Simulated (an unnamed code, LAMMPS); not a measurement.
# A ladder of settings on aqueous N(CH3)4+ and HSO4-, 3.7 mol of salt per kg of water at 300 K (204 atoms), part 2 of 3

One fixed geometry of aqueous N(CH3)4+ and HSO4-, 3.7 mol of salt per kg of water at 300 K (204 atoms) is solved on a ladder of settings. A setting counts as converged where the r.m.s. difference of forces stays under 1 % of the r.m.s. force.

unnamed code; Kohn-Sham DFT, PBE+D3(BJ), PAW (set soft_2), plane waves.

The cell: 12 C, 3 N, 129 H, 57 O and 3 S. The network of contacts between molecules at the start is that of the classical potential that made the cell. The concentration wasn't checked against solubility and may exceed it. The density was typed from a rule of thumb and may lie off the real one at this temperature. Only the Γ point is sampled, in a cell whose shortest periodic width is 13 Å.

So far. Step 4 (Support functions medium): Forces differ from the reference by 11 meV/Å r.m.s., 1.6 % of their size, over a tolerance of 1 %; the energy by -5.3 meV/atom and the pressure by -0.066 GPa. It took 79 s and 13 cycles; the reference's time can't be set against it, since the two runs asked for unlike analyses.

## (5) Dispersion D3(BJ)+ATM

The three-body term is added to the pairwise D3(BJ) of the reference. Such a term doesn't depend on the density, so the levels stay.

This step: Kohn-Sham DFT, PBE+D3(BJ) with three-body term, PAW (set soft_2), plane waves (unnamed code).

Contents of input.yaml:

```yaml
crystal:
  lattice:
    - [12.54068, 0.0, 0.0]
    - [0.0, 12.54068, 0.0]
    - [0.0, 0.0, 12.54068]
  atoms:
    [... the 204 atom lines of step 3 ...]
kpoints:
  mp_grid: { grid: [1, 1, 1] }
hamiltonian:
  xc: pbe
  dispersion: d3bjatm
scf:
  occupations: { method: fixed }
output:
  forces: true
  stress: true
  populations: true
  dos:
    method: { smearing: { sigma: 0.08 } }
    de: 0.1
    projected: { site_lists: { C: [C], H: [H], "N": ["N"], O: [O], S: [S] } }
  eigenvalues: true
```

Launch:

```bash
> dft run input.yaml --threads 8 --pin off --max-ram 15872MiB --backend cpu --events-out ev --progress --plain --runs-dir out
```

Numbers of over 12 decimals in the logs are rounded to 6 here.

The log of the run:

```text
[...]
Crystal: 204 atoms, lattice volume = 1972.256 Å³
Basis set: ecut = 420 eV, 38497 PW (Γ), exchange–correlation on 180×180×180 points (8 copies of the dense FFT grid, shifted against one another)
Bands: 480, of which v1, the nominal top of the filled ones, is band 276 counted from 1 (275 counted from 0)
Symmetry: 1 space group operations
[...]
k-points: 1
[...]
SCF iter   1: F=—  HF=-41286.060468 eV  |F-HF|=—  |Δ(HF+E_count)|=         —  Δρ=3.89e-3  dr2=2.97e-1  ethr=1.77e-3  ⟨swp⟩=4.0  Hψ=1869  notcnv=0  defer=200
[...]
SCF iter   8: F=—  HF=-41285.928828 eV  |F-HF|=—  |Δ(HF+E_count)|=   1.28e-6  Δρ=7.34e-6  dr2=8.98e-7  ethr=5.47e-10  ⟨swp⟩=2.0  Hψ=559  notcnv=0  defer=197
SCF iter   9: F=-41285.928828 eV  HF=-41285.928828 eV  |F-HF|=1.87e-8  |Δ(HF+E_count)|=   6.95e-8  Δρ=1.68e-6  dr2=4.84e-8  ethr=1.81e-11  ⟨swp⟩=15.0  Hψ=3573  notcnv=0
SCF 1 converged in 9 iterations: F = -41285.928828 eV  dr2 = 4.84e-8
[...]
SCF converged after 9 iterations
Free energy (F): -41285.928828 eV
[...]
Internal energy: -41285.928828 eV  (E = F + TS)
E sigma→0 (E₀):  -41285.928828 eV
Fermi energy:    -1.660200 eV
[...]
Σ components = -41285.928828   (vs F -41285.928828, Δ=0.00e0)
--- Forces (eV/Å), atoms counted from 1 ---
  atom   1  C     -0.43667817     1.09264825     0.35868731
  atom   2  N     -0.59613425     1.41836504    -0.24472119
  atom   3  C     -0.63578538    -0.57312839     0.43448835
  atom   4  C      0.21285178     1.73898376    -1.88523504
[...]
atom 204  H     -0.42710925    -1.09568730     0.84666413
  max |Σ_I F_I| component: 1.03e-4 eV/Å
--- Stress (GPa, compression-positive) ---
        0.775594      -0.352834      -0.718958
       -0.352834      -0.242566       0.145104
       -0.718958       0.145104      -1.225625
  P = ⅓ Tr σ = -0.2309 GPa (-2.309 kbar)
--- Band table (eV) ---
[...]
--- Löwdin populations: 204 sites ---
  site symbol       q [e]
     0      C      4.3214
     1      N      4.8527
     2      C      4.3413
[...]
203      H      0.6072
  spilling = 0.013314 (of n_electrons = 552.000000)
```

Wall time 15 s (8 threads of Intel Xeon Platinum 8488C (Sapphire Rapids), shared host); peak memory 3 GiB.

Forces differ from the reference by 0.28 meV/Å r.m.s., 0.041 % of their size; the pressure by +0.064 GPa.

## (6) Support functions high

The cell is solved in localised support functions. Besides, the program derives a nominal cutoff of 631 eV for this run, against the reference's 420.

This step: Kohn-Sham DFT, PBE+D3(BJ), PAW (set soft_2), localised support functions (high) (unnamed code).

input.yaml, as its differences from that of step 5:

```diff
@@ -11,5 +11,7 @@
   xc: pbe
-  dispersion: d3bjatm
+  dispersion: d3bj
 scf:
   occupations: { method: fixed }
+  eigensolver: { kind: { support_functions: { accuracy: high } } }
+  max_iter: 150
 output:
```

The log of the run:

```text
[...]
Crystal: 204 atoms, lattice volume = 1972.256 Å³
Basis set: ecut = 631 eV, 71015 PW (Γ), exchange–correlation on 250×250×250 points (8 copies of the dense FFT grid, shifted against one another)
Bands: 332, of which v1, the nominal top of the filled ones, is band 276 counted from 1 (275 counted from 0)
Symmetry: 1 space group operations
k-points: 1
[...]
SCF iter   1: F=—  HF=-41292.764718 eV  |F-HF|=—  |Δ(HF+E_count)|=         —  Δρ=1.09e-1  dr2=2.05e2  ethr=1.00e-1
[...]
SCF iter  18: F=—  HF=-41287.413573 eV  |F-HF|=—  |Δ(HF+E_count)|=   4.97e-4  Δρ=1.34e-6  dr2=3.05e-8  ethr=2.03e-11  κ⁻¹=1.0e0(r=1)
SCF iter  19: F=-41287.413926 eV  HF=-41287.413926 eV  |F-HF|=8.95e-10  |Δ(HF+E_count)|=   3.52e-4  Δρ=7.30e-7  dr2=1.45e-8  ethr=5.52e-12
SCF 1 converged in 19 iterations: F = -41287.418146 eV  dr2 = 1.45e-8
[...]
SCF converged after 19 iterations
[...]
Free energy (F): -41287.418146 eV
[...]
Internal energy: -41287.418146 eV  (E = F + TS)
E sigma→0 (E₀):  -41287.418146 eV
Fermi energy:    -1.661161 eV
[...]
Σ components = -41287.418146   (vs F -41287.418146, Δ=0.00e0)
--- Forces (eV/Å), atoms counted from 1 ---
  atom   1  C     -0.43963169     1.08738944     0.36552559
  atom   2  N     -0.59571378     1.41691004    -0.24448329
  atom   3  C     -0.63436801    -0.56312660     0.43317800
  atom   4  C      0.22106109     1.73514256    -1.88735750
[...]
atom 204  H     -0.42868553    -1.10922280     0.86144881
  max |Σ_I F_I| component: 2.25e-3 eV/Å
--- Stress (GPa, compression-positive) ---
        0.646749      -0.346818      -0.722022
       -0.346818      -0.373569       0.142606
       -0.722021       0.142606      -1.361410
  P = ⅓ Tr σ = -0.3627 GPa (-3.627 kbar)
--- Band table (eV) ---
[...]
--- Löwdin populations: 204 sites ---
  site symbol       q [e]
     0      C      4.3213
     1      N      4.8523
     2      C      4.3412
[...]
203      H      0.6074
  spilling = 0.013336 (of n_electrons = 552.000000)
[...]
```

Elapsed: 5.2 min, on 8 threads; peak memory 13 GiB.

Keys that differ from the reference: support_functions.accuracy = "high" and scf.max_iter = 150.

Forces differ from the reference by 11 meV/Å r.m.s., 1.6 % of their size, over a tolerance of 1 %; the energy by -5.4 meV/atom and the pressure by -0.068 GPa. It took 5.2 min and 19 cycles; the reference's time can't be set against it, since the two runs asked for unlike analyses.

## (7) Own harder PAW set (930 eV)

The potentials are swapped, which tests an error that a higher cutoff doesn't remove. Both sets freeze the same number of core electrons. Besides, the cutoff goes from 420 to 930 eV.

This step: Kohn-Sham DFT, PBE+D3(BJ), PAW (dft set), plane waves (unnamed code).

input.yaml, the sections that differ from step 6:

```yaml
hamiltonian:
  xc: pbe
  dispersion: d3bj
  pseudopotentials: { kind: paw, source: dft }
scf:
  occupations: { method: fixed }
output:
  forces: true
  stress: true
  populations: intrinsic
  dos:
    method: { smearing: { sigma: 0.15 } }
    de: 0.1
    projected: { site_lists: { C: [C], H: [H], "N": ["N"], O: [O], S: [S] } }
  eigenvalues: true
# crystal, kpoints: as in step 6
```

The log of the run:

```text
[...]
Crystal: 204 atoms, lattice volume = 1972.256 Å³
Basis set: ecut = 930 eV, 127027 PW (Γ), exchange–correlation on 288×288×288 points (8 copies of the dense FFT grid, shifted against one another)
Bands: 480, of which v1, the nominal top of the filled ones, is band 276 counted from 1 (275 counted from 0)
Symmetry: 1 space group operations
[...]
k-points: 1
[...]
SCF iter   1: F=—  HF=-41363.374775 eV  |F-HF|=—  |Δ(HF+E_count)|=         —  Δρ=1.24e-1  dr2=2.58e2  ethr=3.10e-3  ⟨swp⟩=5.0  Hψ=2023  notcnv=0  defer=200
[...]
SCF iter  11: F=—  HF=-41286.889625 eV  |F-HF|=—  |Δ(HF+E_count)|=   1.67e-7  Δρ=4.98e-6  dr2=3.84e-7  ethr=3.01e-10  ⟨swp⟩=2.0  Hψ=559  notcnv=0  defer=200
SCF iter  12: F=-41286.889625 eV  HF=-41286.889625 eV  |F-HF|=2.13e-9  |Δ(HF+E_count)|=   1.59e-8  Δρ=1.14e-6  dr2=2.44e-8  ethr=1.81e-11  ⟨swp⟩=20.0  Hψ=4600  notcnv=0
SCF 1 converged in 12 iterations: F = -41286.889625 eV  dr2 = 2.44e-8
[...]
SCF converged after 12 iterations
Free energy (F): -41286.889625 eV
[...]
Internal energy: -41286.889625 eV  (E = F + TS)
E sigma→0 (E₀):  -41286.889625 eV
Fermi energy:    -1.666423 eV
[...]
Σ components = -41286.889625   (vs F -41286.889625, Δ=0.00e0)
--- Forces (eV/Å), atoms counted from 1 ---
  atom   1  C     -0.44005664     1.08194010     0.36657911
  atom   2  N     -0.59862777     1.42196608    -0.24620369
  atom   3  C     -0.63396146    -0.56462274     0.42873448
  atom   4  C      0.22626352     1.73163721    -1.88505904
[...]
atom 204  H     -0.42560638    -1.10871947     0.86181106
  max |Σ_I F_I| component: 4.44e-5 eV/Å
--- Stress (GPa, compression-positive) ---
        0.668843      -0.350049      -0.722049
       -0.350049      -0.352452       0.143498
       -0.722049       0.143498      -1.337408
  P = ⅓ Tr σ = -0.3403 GPa (-3.403 kbar)
--- Band table (eV) ---
[...]
--- intrinsic populations: 204 sites ---
  site symbol       q [e]
     0      C      4.3609
     1      N      4.9380
     2      C      4.3829
[...]
203      H      0.6154
  spilling = 0.000000 (of n_electrons = 552.000000)
```

It took 47 s on 8 threads; peak memory 9.1 GiB.

Keys that differ from the reference: hamiltonian.pseudopotentials.kind = "paw" and hamiltonian.pseudopotentials.source = "dft".

Forces differ from the reference by 10 meV/Å r.m.s., 1.5 % of their size; the pressure by -0.046 GPa and the gap by +0.0051 eV. It took 47 s and 12 cycles; the reference's time can't be set against it, since the two runs asked for unlike analyses.

## (8) Cutoff 350 eV

The basis is cut, and this run measures the price in accuracy. It goes from 420 to 350 eV.

This step: Kohn-Sham DFT, PBE+D3(BJ), PAW (set soft_2), plane waves (unnamed code).

input.yaml, the sections that differ from step 7:

```yaml
hamiltonian:
  xc: pbe
  dispersion: d3bj
output:
  forces: true
  stress: true
  populations: intrinsic
  dos:
    method: { smearing: { sigma: 0.08 } }
    de: 0.1
    projected: { site_lists: { C: [C], H: [H], "N": ["N"], O: [O], S: [S] } }
  eigenvalues: true
basis:
  ecutwfc: "350 eV"
# crystal, kpoints, scf: as in step 7
```

The log of the run:

```text
Warning: basis.ecutwfc = 350 eV is below the records' recommended 420 eV, and the density's cutoff is lower with it unless basis.ecutrho_ratio is high enough to keep the records' density cutoff: compare with a run at a higher cutoff
[...]
Crystal: 204 atoms, lattice volume = 1972.256 Å³
Basis set: ecut = 350 eV, 29279 PW (Γ), exchange–correlation on 160×160×160 points (8 copies of the dense FFT grid, shifted against one another)
Bands: 480, of which v1, the nominal top of the filled ones, is band 276 counted from 1 (275 counted from 0)
Symmetry: 1 space group operations
[...]
k-points: 1
[...]
SCF iter   1: F=—  HF=-41279.291552 eV  |F-HF|=—  |Δ(HF+E_count)|=         —  Δρ=5.81e-3  dr2=3.40e-1  ethr=1.77e-3  ⟨swp⟩=4.0  Hψ=1868  notcnv=0  defer=201
[...]
SCF iter   8: F=—  HF=-41279.198863 eV  |F-HF|=—  |Δ(HF+E_count)|=   1.21e-6  Δρ=8.25e-6  dr2=1.10e-6  ethr=6.07e-10  ⟨swp⟩=3.0  Hψ=560  notcnv=0  defer=197
SCF iter   9: F=-41279.198863 eV  HF=-41279.198863 eV  |F-HF|=2.53e-8  |Δ(HF+E_count)|=   1.21e-7  Δρ=1.78e-6  dr2=5.72e-8  ethr=1.81e-11  ⟨swp⟩=15.0  Hψ=3535  notcnv=0
SCF 1 converged in 9 iterations: F = -41279.198863 eV  dr2 = 5.72e-8
[...]
SCF converged after 9 iterations
Free energy (F): -41279.198863 eV
[...]
Internal energy: -41279.198863 eV  (E = F + TS)
E sigma→0 (E₀):  -41279.198863 eV
Fermi energy:    -1.658749 eV
[...]
Σ components = -41279.198863   (vs F -41279.198863, Δ=0.00e0)
--- Forces (eV/Å), atoms counted from 1 ---
  atom   1  C     -0.42428539     1.11351146     0.31797166
  atom   2  N     -0.61330077     1.43619993    -0.25343659
  atom   3  C     -0.64263187    -0.64007317     0.43070097
  atom   4  C      0.17659759     1.74787492    -1.86465625
[...]
atom 204  H     -0.42606859    -1.08865633     0.83872813
  max |Σ_I F_I| component: 1.54e-4 eV/Å
--- Stress (GPa, compression-positive) ---
        0.790611      -0.351121      -0.721008
       -0.351121      -0.239915       0.152473
       -0.721008       0.152473      -1.207405
  P = ⅓ Tr σ = -0.2189 GPa (-2.189 kbar)
--- Band table (eV) ---
[...]
--- intrinsic populations: 204 sites ---
  site symbol       q [e]
     0      C      4.3927
     1      N      4.8914
     2      C      4.4129
[...]
203      H      0.6140
  spilling = 0.000000 (of n_electrons = 552.000000)
```

The job ended after 10 s (8 threads; peak memory 2.4 GiB).

The program notes that the cutoff lies under the one recommended for these potentials.

Forces differ from the reference by 15 meV/Å r.m.s., 2.3 % of their size, over a tolerance of 1 %; the energy by +35 meV/atom, the pressure by +0.075 GPa and the gap by -0.0099 eV.

## (9) Cutoff 250 eV

A lower cutoff means fewer plane waves; the question is what that does to the forces. It goes from 420 to 250 eV.

input.yaml, as its differences from that of step 8:

```diff
@@ -17,5 +17,5 @@
   stress: true
-  populations: intrinsic
+  populations: true
   dos:
-    method: { smearing: { sigma: 0.08 } }
+    method: { smearing: { sigma: 0.1 } }
     de: 0.1
@@ -24,2 +24,2 @@
 basis:
-  ecutwfc: "350 eV"
+  ecutwfc: "250 eV"
```

The log of the run:

```text
[...]
Crystal: 204 atoms, lattice volume = 1972.256 Å³
Basis set: ecut = 250 eV, 17773 PW (Γ), exchange–correlation on 144×144×144 points (8 copies of the dense FFT grid, shifted against one another)
Bands: 480, of which v1, the nominal top of the filled ones, is band 276 counted from 1 (275 counted from 0)
Symmetry: 1 space group operations
[...]
k-points: 1
[...]
SCF iter   1: F=—  HF=-41163.310061 eV  |F-HF|=—  |Δ(HF+E_count)|=         —  Δρ=4.10e-2  dr2=9.89e0  ethr=1.77e-3  ⟨swp⟩=5.0  Hψ=1735  notcnv=0  defer=201
[...]
SCF iter  10: F=-41161.121015 eV  HF=-41161.121016 eV  |F-HF|=2.75e-8  |Δ(HF+E_count)|=   7.96e-8  Δρ=1.85e-6  dr2=6.08e-8  ethr=1.81e-11  ⟨swp⟩=16.0  Hψ=3376  notcnv=0
SCF 1 converged in 10 iterations: F = -41161.121015 eV  dr2 = 6.08e-8
[...]
SCF converged after 10 iterations
Free energy (F): -41161.121015 eV
[...]
Internal energy: -41161.121015 eV  (E = F + TS)
E sigma→0 (E₀):  -41161.121015 eV
Fermi energy:    -1.621779 eV
[...]
--- Forces (eV/Å), atoms counted from 1 ---
  atom   1  C     -0.57997676     0.73409789     0.89420199
  atom   2  N     -0.73102121     1.54992561    -0.29204249
  atom   3  C     -0.55520915    -0.11837884     0.44840154
  atom   4  C      0.79883539     1.40870068    -2.03873841
  atom   5  C     -0.10906626     0.84056006     0.06630773
  atom   6  H      0.11341124    -1.24333990     0.56260623
  atom   7  H     -0.52865951    -0.51689580    -0.61882692
  atom   8  H      0.40606023    -0.08992739     0.36832818
  atom   9  H      0.16006811     0.23881023    -0.99478232
  atom  10  H      0.57414126    -0.24352135     0.22565807
  atom  11  H     -0.43540802    -0.09119769     0.18671002
  atom  12  H      0.21565614     0.14065955     0.09999858
  atom  13  H      1.04928506    -0.41145508     0.73771228
  atom  14  H     -0.24262600    -1.23968962     0.58861681
[...]
atom 203  H      0.49654744     0.88977859    -0.47094177
  atom 204  H     -0.45460553    -1.23492965     1.00774111
  max |Σ_I F_I| component: 1.72e-4 eV/Å
--- Stress (GPa, compression-positive) ---
        0.514576      -0.372340      -0.737798
       -0.372340      -0.530083       0.050189
       -0.737798       0.050189      -1.548760
  P = ⅓ Tr σ = -0.5214 GPa (-5.214 kbar)
--- Band table (eV) ---
[...]
--- Löwdin populations: 204 sites ---
  site symbol       q [e]
     0      C      4.3222
     1      N      4.8557
     2      C      4.3429
[...]
203      H      0.5971
  spilling = 0.012505 (of n_electrons = 552.000000)
```

Elapsed: 7.7 s, on 8 threads; peak memory 1.7 GiB; 52 s of CPU time.

Forces differ from the reference by 178 meV/Å r.m.s., 26 % of their size, far over a tolerance of 1 %; the energy by +614 meV/atom, the pressure by -0.23 GPa and the gap by -0.15 eV. The setting is coarser than the default on purpose.

## (10) Functional revPBE+D3(BJ)

This functional strengthens the gradient correction of exchange, which tends to weaken binding against PBE. Besides, the parameters of the dispersion term change with the functional.

This step: Kohn-Sham DFT, revPBE+D3(BJ), PAW (set soft_2), plane waves (unnamed code).

input.yaml, as its differences from that of step 9:

```diff
@@ -10,3 +10,3 @@
 hamiltonian:
-  xc: pbe
+  xc: revpbe
   dispersion: d3bj
@@ -17,3 +17,3 @@
   stress: true
-  populations: true
+  populations: intrinsic
   dos:
@@ -23,3 +23 @@
   eigenvalues: true
-basis:
-  ecutwfc: "250 eV"
```

The log of the run:

```text
[...]
Crystal: 204 atoms, lattice volume = 1972.256 Å³
Basis set: ecut = 420 eV, 38497 PW (Γ), exchange–correlation on 180×180×180 points (8 copies of the dense FFT grid, shifted against one another)
Bands: 480, of which v1, the nominal top of the filled ones, is band 276 counted from 1 (275 counted from 0)
Symmetry: 1 space group operations
[...]
k-points: 1
[...]
SCF iter   1: F=—  HF=-41401.448450 eV  |F-HF|=—  |Δ(HF+E_count)|=         —  Δρ=5.24e-3  dr2=4.69e-1  ethr=1.77e-3  ⟨swp⟩=4.0  Hψ=1869  notcnv=0  defer=200
[...]
SCF iter   8: F=—  HF=-41401.293753 eV  |F-HF|=—  |Δ(HF+E_count)|=   1.63e-6  Δρ=8.49e-6  dr2=1.21e-6  ethr=7.15e-10  ⟨swp⟩=2.0  Hψ=559  notcnv=0  defer=199
SCF iter   9: F=-41401.293753 eV  HF=-41401.293753 eV  |F-HF|=5.40e-8  |Δ(HF+E_count)|=   8.42e-8  Δρ=2.08e-6  dr2=7.00e-8  ethr=1.81e-11  ⟨swp⟩=15.0  Hψ=3684  notcnv=0
SCF 1 converged in 9 iterations: F = -41401.293753 eV  dr2 = 7.00e-8
[...]
SCF converged after 9 iterations
Free energy (F): -41401.293753 eV
[...]
Internal energy: -41401.293753 eV  (E = F + TS)
E sigma→0 (E₀):  -41401.293753 eV
Fermi energy:    -1.541103 eV
[...]
Σ components = -41401.293753   (vs F -41401.293753, Δ=0.00e0)
--- Forces (eV/Å), atoms counted from 1 ---
  atom   1  C     -0.49098528     0.98529627     0.51818231
  atom   2  N     -0.61598970     1.43841485    -0.24803252
  atom   3  C     -0.61023100    -0.38128839     0.43927585
  atom   4  C      0.38899829     1.68215097    -1.96991455
[...]
atom 204  H     -0.43980919    -1.15763432     0.91439037
  max |Σ_I F_I| component: 1.03e-4 eV/Å
--- Stress (GPa, compression-positive) ---
        1.063298      -0.363362      -0.717822
       -0.363362       0.015998       0.150490
       -0.717822       0.150490      -0.981576
  P = ⅓ Tr σ = 0.0326 GPa (0.326 kbar)
--- Band table (eV) ---
[...]
--- intrinsic populations: 204 sites ---
  site symbol       q [e]
     0      C      4.3860
     1      N      4.8958
     2      C      4.4059
[...]
203      H      0.6155
  spilling = 0.000000 (of n_electrons = 552.000000)
```

The job ended after 14 s (8 threads; peak memory 3 GiB).

Forces differ from the reference by 59 meV/Å r.m.s., 8.7 % of their size; the pressure by +0.33 GPa and the gap by +0.22 eV.

(Part 2 of 3 ends here.)

[Logs are printed without paths, hosts, clocks, repeated set-up lines and the standing remarks that a program may print on its own settings, such as how far it seeks lower states.]

[Hosts, paths, dates, database ids (printed as entryN), source tags and the programs' standing remarks are cut or masked in the printed files.]
